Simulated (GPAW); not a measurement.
Entries from a set of simulations; values are calculated unless marked as measured.

## In2STe monolayer: simulated STM images

The cell holds 4 atoms: 1 Te, 2 In and 1 S. Cell: a = 4.146 Å, b = 4.146 Å, c = 23.354 Å, α = 90.0°, β = 90.0°, γ = 120.0°. Vacuum lies along c.

* method: GPAW, PAW setups; slab in vacuum (and 1 further level or step)
* program: GPAW 26.7.0
* settings of one run: mode pw, cutoff 400 eV, PBE, k mesh (9, 9), fermi-dirac smearing, smearing width 0.05 eV, nbands 160, dipole on, probe 6.8 Å, height 3 Å, vac 9 Å, STM (-2, -1, 1.5) V
* cost: 3 runs, 25 min in all on 1 thread of Arm Neoverse V1, shared host (the runs of this entry)
* notes: The levels nearest the Fermi level on the mesh lie 0.898 eV apart, so the slab is gapped there: the smearing puts the Fermi level inside the gap, and from either face the ionisation energy is the work function plus 0.47 eV. Both are Kohn-Sham levels on the mesh, and semilocal gaps are too small, so the affinity tends to come out too large and the ionisation energy too small. The images are of Tersoff-Hamann type: an s-wave tip, no tip-sample forces, heights closer than in a microscope. The relaxation of atoms and cell ran in a fully periodic cell without the dipole layer, so the atoms of this polar layer felt a small spurious field. The layer’s cell and atoms come from the relaxation; spin-orbit coupling and temperature are left out.
* work function, upper and lower face (Fermi level placed in the gap by the smearing): 5.266 and 4.757 eV
* ionisation energy from the upper face (highest filled level on the mesh): 5.73 eV
* electron affinity from the upper face (lowest empty Kohn-Sham level on the mesh): 4.84 eV
* dipole along the normal: -0.0421 e Å
* corrugation at -2 V: 0.675 Å
* corrugation at -1 V: 0.617 Å
* corrugation at 1.5 V: 0.296 Å

The corrugation at constant current is largest at -2 V, where the tip height varies by 0.68 Å over the cell. Negative sample bias images filled states, positive bias empty ones. The two faces differ by 0.51 eV, the step that the slab's dipole makes (e p/(ε0 A) gives 0.51 eV), so the dipole layer is needed.

[Hosts, paths, dates, database ids (printed as entryN), source tags and the programs' standing remarks are cut or masked in the printed files.]
